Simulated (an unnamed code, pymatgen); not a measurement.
**What does RbZnCl3 look like in a diffractometer?**

```
sample
1.0
    5.0072580500     0.0000000000     0.0000000000
    0.0000000000     5.0072580500     0.0000000000
    0.0000000000     0.0000000000     5.0072580500
Rb Zn Cl
1 1 3
Direct
0.00000000 0.00000000 0.00000000
0.50000000 0.50000000 0.50000000
0.50000000 0.00000000 0.50000000
0.00000000 0.50000000 0.50000000
0.50000000 0.50000000 0.00000000
```

The structure is made up (other elements in a known structure type) and was relaxed with DFT (PBE) in that symmetry; it need not be stable.

Give the powder pattern for Co Kα (mean) X-rays, λ = 1.79026 Å, 2θ from 0° to 120° (lines of intensity 1 or more; no thermal factor).

| 2θ (°) | d (Å) | I | hkl |
| --- | --- | --- | --- |
| 20.596 | 5.0073 | 4.5 | 100 |
| 29.288 | 3.5407 | 100.0 | 110 |
| 36.074 | 2.8909 | 40.9 | 111 |
| 41.898 | 2.5036 | 92.0 | 200 |
| 47.123 | 2.2393 | 1.5 | 210 |
| 51.938 | 2.0442 | 43.3 | 211 |
| 60.746 | 1.7703 | 58.4 | 220 |
| 68.848 | 1.5834 | 19.1 | 310 |
| 72.726 | 1.5097 | 13.5 | 311 |
| 76.525 | 1.4455 | 19.7 | 222 |
| 83.962 | 1.3382 | 22.9 | 321 |
| 91.297 | 1.2518 | 10.1 | 400 |
| 98.654 | 1.1802 | 13.2 | 411, 330 |
| 102.379 | 1.1487 | 7.5 | 331 |
| 106.159 | 1.1197 | 35.3 | 420 |
| 113.962 | 1.0676 | 8.5 | 332 |

The strongest lines are 110 at 29.29°, 200 at 41.90° and 220 at 60.75°. These are simulated lines (pymatgen; kinematic powder X-ray diffraction, neutral independent atoms without anomalous dispersion, Lorentz-polarisation factor of an unpolarised beam without monochromator).

Intensity goes as |F|² × multiplicity × Lorentz-polarisation factor, with F = Σ f exp(−B s²) × Σ exp 2πi(hx + ky + lz) over the elements, s = sin θ/λ (f in electrons):

| hkl | s (Å⁻¹) | Rb: f·T × phase sum | Zn: f·T × phase sum | Cl: f·T × phase sum | abs F | m | LP | I |
| --- | --- | --- | --- | --- | --- | --- | --- | --- |
| 110 | 0.141 | 32.11 × (1.00) | 26.45 × (1.00) | 13.89 × (-1.00) | 44.7 | 12 | 28.5 | 100.0 |
| 220 | 0.282 | 25.83 × (1.00) | 21.31 × (1.00) | 9.90 × (3.00) | 76.8 | 12 | 5.6 | 58.4 |
| 310 | 0.316 | 24.68 × (1.00) | 20.14 × (1.00) | 9.27 × (-1.00) | 35.5 | 24 | 4.3 | 19.1 |

For 110, |F| is 45 % of what all atoms in phase would give; for 310 it is 49 %.

Wall times of the underlying runs (RbZnCl3), all on 4 threads of Arm Neoverse V1, shared host:

| program | run | level | atoms | k-mesh | cutoff | wall time |
| --- | --- | --- | --- | --- | --- | --- |
| pymatgen | X-ray powder pattern | – | – | – | – | 1.7 s |
| unnamed code | cell relaxation | PBE | 5 | 5×5×5 | 420 eV | 2.9 s |

[Logs are printed without paths, hosts, clocks, repeated set-up lines and the standing remarks that a program may print on its own settings, such as how far it seeks lower states.]

[A formula made up here can match a known compound.]
